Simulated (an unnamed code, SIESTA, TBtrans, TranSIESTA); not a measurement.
# Green-function transport: 2 Ag atoms in an Au chain (relaxed at zero bias, lead layers held), part 5 of 5

Which level of theory is enough for the transmission of 2 Ag atoms in an Au chain (relaxed at zero bias, lead layers held)? The current runs along the third cell vector; the first and last atoms are layers of the leads.

SIESTA 5.4.2, the unnamed code, TranSIESTA 5.4.2 and TBtrans 5.4.2; PBE, numerical atomic orbitals (DZP), PseudoDojo norm-conserving files converted to PSML; other levels are named step by step (the session's first sound run).

So far, transmission at the Fermi level: step 3 (the same cell by plane waves, PBE) 0.976; step 8 (transmission at zero bias, case basis TZP) 0.985; step 10 (transmission at zero bias, case basis SZ) 0.979; step 12 (T(E) at 0 V, case two zetas on s and p semicore shells) 0.986; step 14 (T(E) at 0 V, case basis TZP, energy shift 0.002 Ry) 0.986. Also open channels of the lead: 1.000 in steps 6, 8, 10, 12 and 14.

### 16. The junction at zero bias

This step: PBE, numerical atomic orbitals (DZP), PseudoDojo norm-conserving files converted to PSML; open system by non-equilibrium Green functions (TranSIESTA 5.4.2).

Changed here: eta 0.01 eV. The broadening keeps the self-energies finite; too much of it smears T(E).

Contents of DEV.fdf:

```
SystemLabel DEV
NumberOfAtoms 12
NumberOfSpecies 2
%block ChemicalSpeciesLabel
  1 79 Au
  2 47 Ag
%endblock ChemicalSpeciesLabel
LatticeConstant 1.0 Ang
%block LatticeVectors
  9.000000 0.000000 0.000000
  0.000000 9.000000 0.000000
  0.000000 0.000000 31.210200
%endblock LatticeVectors
AtomicCoordinatesFormat Ang
%block AtomicCoordinatesAndAtomicSpecies
  4.500000 4.500000 1.300000 1
  4.500000 4.500000 3.900000 1
  4.500000 4.500000 6.500000 1
  4.500000 4.500000 9.094733 1
  4.500000 4.500000 11.692832 1
  4.500000 4.500000 14.290635 2
  4.500000 4.500000 16.919565 2
  4.500000 4.500000 19.517368 1
  4.500000 4.500000 22.115467 1
  4.500000 4.500000 24.710200 1
  4.500000 4.500000 27.310200 1
  4.500000 4.500000 29.910200 1
%endblock AtomicCoordinatesAndAtomicSpecies
XC.Functional GGA
XC.Authors PBE
PAO.BasisSize DZP
PAO.EnergyShift 0.01 Ry
PAO.SplitNorm 0.15
Mesh.Cutoff 300 Ry
ElectronicTemperature 300 K
Spin non-polarized
MaxSCFIterations 200
SCF.MustConverge true
SCF.DM.Tolerance 0.002
SCF.H.Tolerance 0.03 eV
TS.SCF.DM.Tolerance 0.0001
TS.SCF.H.Tolerance 2.205e-04 Ry
SCF.Mixer.Method Pulay
SCF.Mixer.Weight 0.1
SCF.Mixer.History 10
WriteMullikenPop 1
%block kgrid.MonkhorstPack
  1 0 0 0.0
  0 1 0 0.0
  0 0 5 0.0
%endblock kgrid.MonkhorstPack
%block TS.Elecs
  Left
  Right
%endblock TS.Elecs
%block TS.Elec.Left
  HS ELEC.TSHS
  DM-init bulk
  chemical-potential Left
  semi-inf-direction -A3
  electrode-position 1
  bulk true
  Eta 0.01 eV
  Out-of-core true
  tbt.Out-of-core false
%endblock TS.Elec.Left
%block TS.Elec.Right
  HS ELEC.TSHS
  DM-init bulk
  chemical-potential Right
  semi-inf-direction +A3
  electrode-position end -1
  bulk true
  Eta 0.01 eV
  Out-of-core true
  tbt.Out-of-core false
%endblock TS.Elec.Right
%block TS.ChemPots
  Left
  Right
%endblock TS.ChemPots
%block TS.ChemPot.Left
  mu V/2
  contour.eq
    begin
      C-Left
      T-Left
    end
%endblock TS.ChemPot.Left
%block TS.Contour.C-Left
  part circle
  from -130.0 eV + V/2 to -10 kT + V/2
  points 40
  method g-legendre
%endblock TS.Contour.C-Left
%block TS.Contour.T-Left
  part tail
  from prev to inf
  points 10
  method g-fermi
%endblock TS.Contour.T-Left
%block TS.ChemPot.Right
  mu -V/2
  contour.eq
    begin
      C-Right
      T-Right
    end
%endblock TS.ChemPot.Right
%block TS.Contour.C-Right
  part circle
  from -130.0 eV - V/2 to -10 kT - V/2
  points 40
  method g-legendre
%endblock TS.Contour.C-Right
%block TS.Contour.T-Right
  part tail
  from prev to inf
  points 10
  method g-fermi
%endblock TS.Contour.T-Right
TS.Elecs.Neglect.Principal true
TS.Contours.Eq.Pole 2.5 eV
%block TS.Contours.nEq
  neq
%endblock TS.Contours.nEq
%block TS.Contour.nEq.neq
  part line
  from -|V|/2 - 5 kT to |V|/2 + 5 kT
  delta 0.02 eV
  method mid-rule
%endblock TS.Contour.nEq.neq
SaveElectrostaticPotential true
DM.UseSaveDM true
SolutionMethod transiesta
TS.Voltage 0 eV
TS.SCF.dQ.Converge false
TS.Contours.nEq.Eta 0.005 eV
```

Command:

```bash
$ OMP_NUM_THREADS=1 mpirun -n 4 siesta DEV.fdf > dzp.v0.scf0.out
```

Output:

```text
[set-up: chosen lines alone; mixer, timer, moment and ruler lines and repeats of a warning are left out throughout]
                           *  WELCOME TO SIESTA  *
reinit: Reading from file DEV.fdf
reinit: System Label: DEV
Semicore shell(s) with  8 electrons included in the valence for Au
Semicore shell(s) with  8 electrons included in the valence for Ag
# WARNING: This information might be incomplete!
siesta: System type = chain
initatomlists: Number of atoms, orbitals, and projectors:     12   228   286
redata: Spin configuration                          = none
redata: Mesh Cutoff                                 =   300.0000 Ry
redata: Max. number of SCF Iter                     =      200
Total number of electrons:   228.000000
siesta: k-grid: Number of k-points = 3
ts: Voltage                                         =    0.0000 Volts
ts: Electronic temperature                          =  300.000000 K
ts: Solution method                                 =    BTD
ts:           >> Electrodes <<
ts: >> Left
ts:   Semi-infinite direction for electrode         = negative wrt. E3
ts:   Chemical shift                                =    0.000000 eV
ts:   Electronic temperature                        =  300.000000 K
ts:   Bulk H, S in electrode region                 =    T
ts: >> Right
ts:   Semi-infinite direction for electrode         = positive wrt. E3
ts:   Chemical shift                                =    0.000000 eV
ts:   Electronic temperature                        =  300.000000 K
ts:   Bulk H, S in electrode region                 =    T
ts:            >> Residual contour <<
ts:    Number of poles                              =   16
ts:          >> Equilibrium contour <<
 Left principal cell is perfect!
 Right principal cell is perfect!
Attempting to read DM, EDM from TSDE file... Failed...
Attempting to read DM from file... Failed...
transiesta: Initialization run using siesta
InitMesh: MESH = 96 x 96 x 360 = 3317760
InitMesh: Mesh cutoff (required, used) =   300.000   314.456 Ry
[...]
iscf     Eharris(eV)        E_KS(eV)     FreeEng(eV)     dDmax    Ef(eV) dHmax(eV)
   scf:    1   -48495.038831   -48643.390008   -48643.433384  2.848187 -1.326514 21.866612
   scf:    2   -48510.547644   -48630.853197   -48630.858904  1.099682 -1.814743 57.935920
   scf:    3   -48663.466149   -48647.914789   -48647.923274  0.077388 -2.047499 49.782265
   scf:    4   -48711.803088   -48692.883998   -48692.970339  0.585221 -3.212965 26.051333
   scf:    5   -48697.414058   -48706.891342   -48706.975625  1.237564 -5.138891 14.691372
   scf:    6   -48708.155522   -48707.528695   -48707.611527  0.010780 -5.142144 14.320330
   scf:    7   -48718.393916   -48713.606205   -48713.681642  0.156294 -5.241516 10.544030
   scf:    8   -48719.931311   -48717.620949   -48717.672331  0.208769 -5.284840  5.595406
   scf:    9   -48716.978945   -48717.327038   -48717.387534  0.061212 -5.248319  5.920885
   scf:   10   -48719.136966   -48718.670325   -48718.717533  0.162086 -5.217793  1.053172
   scf:   11   -48718.527722   -48718.607848   -48718.652716  0.036228 -5.250191  1.785858
   scf:   12   -48718.603649   -48718.631227   -48718.671663  0.034899 -5.322238  1.128607
   scf:   13   -48718.696797   -48718.671855   -48718.712355  0.035032 -5.305954  0.690866
   scf:   14   -48718.522572   -48718.621760   -48718.659139  0.025773 -5.363285  1.344544
   scf:   15   -48718.656574   -48718.664807   -48718.705814  0.051327 -5.314893  1.189455
   scf:   16   -48718.711708   -48718.690737   -48718.731869  0.008749 -5.318350  0.966361
   scf:   17   -48718.718751   -48718.708394   -48718.751714  0.017587 -5.297764  0.702397
   scf:   18   -48718.726669   -48718.726071   -48718.771728  0.011069 -5.290815  0.080055
   scf:   19   -48718.722446   -48718.724654   -48718.771105  0.002752 -5.288029  0.140485
   scf:   20   -48718.687962   -48718.714286   -48718.759034  0.013023 -5.290713  0.602258
   scf:   21   -48718.727051   -48718.726389   -48718.772034  0.012802 -5.295580  0.017297
   scf:   22   -48718.726298   -48718.726356   -48718.772040  0.000676 -5.296032  0.010497
SCF Convergence by DM+H criterion
max |DM_out - DM_in|         :     0.0006761254
max |H_out - H_in|      (eV) :     0.0104974990
SCF cycle converged after 22 iterations
[...]
*  WELCOME TO TRANSIESTA  *
[...]
transiesta: Initializing bulk DM in electrodes.
[...]
transiesta: Charge distribution, target =    228.00000
Total charge                  [Q]  :    227.97663
Device                        [D]  :    113.52890
Left                          [E1] :    56.55667
Left                 / device [C1] :     0.44553
Right                         [E2] :    56.55667
Right                / device [C2] :     0.44553
Other                         [O]  :      0.44333
Excess charge                [dQ]  : -2.33695E-02
ts-q:         D        E1        C1        E2        C2         dQ
ts-q:   113.569    56.557     0.442    56.557     0.442  0.897E-02
[...]
iscf     Eharris(eV)        E_KS(eV)     FreeEng(eV)     dDmax    Ef(eV) dHmax(eV)
ts-scf:    1   -56110.917061   -56111.037558   -56111.037558  0.008752 -5.296032  0.254755
ts-q:   113.509    56.557     0.442    56.557     0.442 -0.504E-01
ts-scf:    2   -56110.448819   -56110.754072   -56110.754072  0.014121 -5.296032  0.161700
ts-q:   113.534    56.557     0.443    56.557     0.443 -0.243E-01
ts-scf:    3   -56111.095366   -56110.921965   -56110.921965  0.006168 -5.296032  0.097408
ts-q:   113.531    56.557     0.446    56.557     0.446 -0.211E-01
ts-scf:    4   -56111.212782   -56111.067105   -56111.067105  0.002984 -5.296032  0.034613
ts-q:   113.536    56.557     0.446    56.557     0.446 -0.147E-01
ts-scf:    5   -56111.213174   -56111.139427   -56111.139427  0.001858 -5.296032  0.011354
ts-q:   113.528    56.557     0.446    56.557     0.446 -0.230E-01
ts-scf:    6   -56111.076859   -56111.109196   -56111.109196  0.003413 -5.296032  0.044554
ts-q:   113.531    56.557     0.446    56.557     0.446 -0.196E-01
ts-scf:    7   -56111.146622   -56111.127513   -56111.127513  0.000961 -5.296032  0.017135
ts-q:   113.538    56.557     0.446    56.557     0.446 -0.126E-01
ts-scf:    8   -56111.198962   -56111.162489   -56111.162489  0.001945 -5.296032  0.037953
ts-q:   113.530    56.557     0.446    56.557     0.446 -0.214E-01
ts-scf:    9   -56111.075556   -56111.120131   -56111.120131  0.002689 -5.296032  0.023466
ts-q:   113.534    56.557     0.446    56.557     0.446 -0.169E-01
ts-scf:   10   -56111.160869   -56111.139996   -56111.139996  0.001357 -5.296032  0.007910
ts-q:   113.533    56.557     0.446    56.557     0.446 -0.180E-01
ts-scf:   11   -56111.127229   -56111.133743   -56111.133743  0.000298 -5.296032  0.001433
ts-q:   113.533    56.557     0.446    56.557     0.446 -0.180E-01
ts-scf:   12   -56111.133895   -56111.133820   -56111.133820  0.000031 -5.296032  0.000915
SCF Convergence by DM+H criterion
max |DM_out - DM_in|         :     0.0000313902
max |H_out - H_in|      (eV) :     0.0009151379
     Q(TS) - Q(dev)          :    -0.0180120040
SCF cycle converged after 12 iterations
[...]
siesta: E_KS(eV) =           -48718.6154
[...]
Max    0.121210    constrained
[...]
Max    0.043324    constrained
[...]
transiesta: Charge distribution, target =    228.00000
Total charge                  [Q]  :    227.98199
Device                        [D]  :    113.53295
Left                          [E1] :    56.55667
Left                 / device [C1] :     0.44619
Right                         [E2] :    56.55667
Right                / device [C2] :     0.44619
Other                         [O]  :      0.44333
Excess charge                [dQ]  : -1.80120E-02
[...]
siesta: Final energy (eV):
siesta:  Band Struct. =   -7706.145533
siesta:       Kinetic =   14563.693508
siesta:       Hartree =   34762.091894
siesta:         Edftu =       0.000000
siesta:       Eso     =       0.000000
siesta:    Ext. field =       0.000000
siesta:         Exch. =   -7880.506765
siesta:         Corr. =    -468.489511
siesta:     Bulk bias =       0.000000
siesta:   Exch.-corr. =   -8348.996276
siesta:  Ion-electron =  -85654.221445
siesta:       Ion-ion =   -4041.183057
siesta:       Ekinion =       0.000000
siesta: D3 dispersion =       0.000000
siesta:         Total =  -48718.615376
ts:         E-dN  =       0.000000
ts:     Band Stru =   -3828.846340
ts:       Kinetic =    7575.900602
ts:      Ion-elec =  -86058.946982
ts:         Total =  -56111.133820
siesta:         Fermi =      -5.296032
siesta: Atomic forces (eV/Ang):
siesta:      1   -0.000000   -0.000000    0.001450
siesta:      2   -0.000000   -0.000000    0.021935
siesta:      3   -0.000000   -0.000000   -0.121209
siesta:      4   -0.000000   -0.000000   -0.010266
siesta:      5    0.000000   -0.000000    0.043321
siesta:      6    0.000000    0.000000    0.003662
siesta:      7   -0.000000    0.000000   -0.003667
siesta:      8   -0.000000   -0.000000   -0.043324
siesta:      9   -0.000000   -0.000000    0.010270
siesta:     10    0.000000   -0.000000    0.121210
siesta:     11   -0.000000   -0.000000   -0.021933
siesta:     12   -0.000000   -0.000000   -0.001448
siesta: ----------------------------------------
siesta:    Tot   -0.000000   -0.000000    0.000000
[...]
WARNING: BASIS_ENTHALPY and BASIS_HARRIS_ENTHALPY files are deprecated. They will be removed in future releases.
[...]
Mulliken Atomic Populations:
Atom #   charge [q] valence [e]  Species
     1     0.000000   19.000000  Au
     2    -0.000034   19.000034  Au
     3    -0.001391   19.001391  Au
     4    -0.004593   19.004593  Au
     5    -0.037522   19.037522  Au
     6     0.052547   18.947453  Ag
     7     0.052547   18.947453  Ag
     8    -0.037522   19.037522  Au
     9    -0.004595   19.004595  Au
    10    -0.001391   19.001391  Au
    11    -0.000034   19.000034  Au
    12    -0.000000   19.000000  Au
--------------------
 Total     0.018012
[...]
dhscf: Vacuum level (max, mean) =    0.105025   -0.041801 eV
[...]
Job completed
Job completed
```

The run finished with changed settings (eta = 0.01); it serves as a test.

### 17. T(E) at 0 V

This step: PBE, numerical atomic orbitals (DZP), PseudoDojo norm-conserving files converted to PSML; open system by non-equilibrium Green functions (TBtrans 5.4.2).

Contents of TBT.fdf:

```
TS.Voltage 0 eV
%block TBT.k
  1 0 0 0.0
  0 1 0 0.0
  0 0 1 0.0
%endblock TBT.k
%block TBT.Contour.line
  from -2.0125 eV to 2.0125 eV
  delta 0.025 eV
  method mid-rule
%endblock TBT.Contour.line
TBT.T.Bulk true
TBT.DOS.Gf true
TBT.T.Eig 3
TBT.Elecs.Eta 0.01 eV
TBT.DOS.A true
TBT.Current.Orb true
%include DEV.fdf
```

Command:

```bash
$ OMP_NUM_THREADS=1 mpirun -n 4 tbtrans TBT.fdf > dzp.v0.tbt0.out
```

Output:

```text
[set-up: chosen lines alone; mixer, timer, moment and ruler lines and repeats of a warning are left out throughout]
                           *  WELCOME TO TBtrans  *
reinit: Reading from file TBT.fdf
reinit: System Label: DEV
tbt: Number of transport k-points = 1
tbt: Electronic temperature (reference)             =  300.0000 K
tbt: No applied bias
tbt:           >> Electrodes <<
tbt: >> Left
tbt:   Chemical shift                               =    0.000000 eV
tbt:   Electronic temperature                       =  300.000000 K
tbt:   Electrode self-energy imaginary Eta          =  0.1000E-01 eV
tbt: >> Right
tbt:   Chemical shift                               =    0.000000 eV
tbt:   Electronic temperature                       =  300.000000 K
tbt:   Electrode self-energy imaginary Eta          =  0.1000E-01 eV
ts:              >> TBtrans contour <<
 Left principal cell is perfect!
 Right principal cell is perfect!
Region (6): [A]-device
  [ 4 -- 9 ]
  [ 1 -- 3 ]
  [ 4 -- 5 ]
  [ 10 -- 12 ]
  [ 8 -- 9 ]
Region (4): [TRI] device region
tbt: Estimated file size of DEV.TBT.nc: 4.377 MB
[...]
Currents (ensure entire Fermi function window):
Left -> Right, V [V] / I [A]:  0.00000     V /  0.00000     A
Left -> Right, V [V] / P [W]:  0.00000     V /  0.00000     W
```

The run finished with changed settings (eta = 0.01); it serves as a test.

The two runs compared:

| quantity | this run | sound run | difference |
| --- | --- | --- | --- |
| transmission at the Fermi level | 0.97910 | 0.98569 | -0.00659 |
| open channels of the lead | 1.0219 | 0.99963 | 0.0223 |
| conductance (G₀) | 0.98823 | 0.99818 | -0.00995 |
| thermopower (μV/K) | 1.0536 | 1.5233 | -0.470 |

One result that differs is the thermopower, 1.05 μV/K against 1.52 μV/K.

### 18. Summary of results

```json
{
 "conductance, PBE, DZP": "0.998 G₀",
 "conductance, basis TZP": "1.00 G₀",
 "conductance, basis SZ": "1.06 G₀",
 "conductance, two zetas on s and p semicore shells": "1.01 G₀",
 "conductance, basis TZP, energy shift 0.002 Ry": "0.985 G₀",
 "largest force component left on a free atom in the relaxation shown, at its settings": "0.0334 eV/Å"
}
```

In words: The conductance is 0.998 G0 by PBE, DZP and spans 0.985 (basis TZP, energy shift 0.002 Ry) to 1.06 G0 (basis SZ) over the 5 levels of the ladder counted here; side tests aren't counted. So the choice hardly matters here. In the case PBE, DZP the junction passes 56 % of what the lead's channels allow (their thermal mean is 1.78). Plane waves give T(E_F) = 0.976 against 0.986 by PBE, DZP, in good agreement. A band edge of the lead lies within 0.04 eV of the Fermi level in the cases PBE, DZP, basis TZP and two zetas on s and p semicore shells, so small shifts move those values. The leads are evenly spaced chains of single atoms, an idealisation: real ones can dimerise or buckle, and some carry moments. Spin-orbit coupling is left out. Of the session's 21 records, 5 are not shown: repeated electrode runs and relaxations, cycles of the same form as earlier ones, some side tests of settings, or summaries that rest on unsound runs.

[Logs are printed without paths, hosts, clocks, repeated set-up lines and the standing remarks that a program may print on its own settings, such as how far it seeks lower states.]

[Hosts, paths, dates, database ids (printed as entryN), source tags and the programs' standing remarks are cut or masked in the printed files.]

[The hand estimate by Mott's formula is printed only where it lies within 25 % of the full integral.]
